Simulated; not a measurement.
Records of electronic-structure calculations.

### BiAs (model cell, started as layered BN type): relaxing the cell for a phonon run

It takes space group P6_3/mmc (No. 194, hexagonal). Conventional cell: a = 4.982 Å, b = 4.982 Å, c = 6.046 Å, α = 90.00°, β = 90.00°, γ = 120.00°. Nearest to Bi lie 5 As at 2.88 to 3.02 Å. Nearest to As lie 5 Bi at 2.88 to 3.02 Å. Farther neighbours are not listed.

```
method                                       : DFT PBEsol, scalar-relativistic, plane waves, PAW
program                                      : unnamed code
settings of one run                          : cutoff 420 eV, 12×12×8 k-mesh, Methfessel-Paxton occupations, smearing width 0.2 eV
cost                                         : 4 runs, 78 s in all on 4 threads of Arm Neoverse V2, shared host (the runs of this entry)
notes                                        : The structure was built from a prototype and need not be the compound’s stable phase. Spin-orbit coupling is left out, which can matter for the heavy elements here. The starting cell was built on a prototype and not taken from a measurement, so the phase need not exist.
space group after relaxation (within 0.01 Å) : P6_3/mmc
lattice constant a                           : 4.982 Å
lattice constant b                           : 4.982 Å
lattice constant c                           : 6.046 Å
volume per atom                              : 32.5 Å³
```

The forces vanish by symmetry and the pressure is -0.001 GPa, within the tolerances set. The cell now holds 32.49 Å³/atom. The relaxation keeps the symmetry of its start, so it says nothing on stability against lower symmetry.

[Logs are printed without paths, hosts, clocks, repeated set-up lines and the standing remarks that a program may print on its own settings, such as how far it seeks lower states.]

[Hosts, paths, dates, database ids (printed as entryN), source tags and the programs' standing remarks are cut or masked in the printed files.]
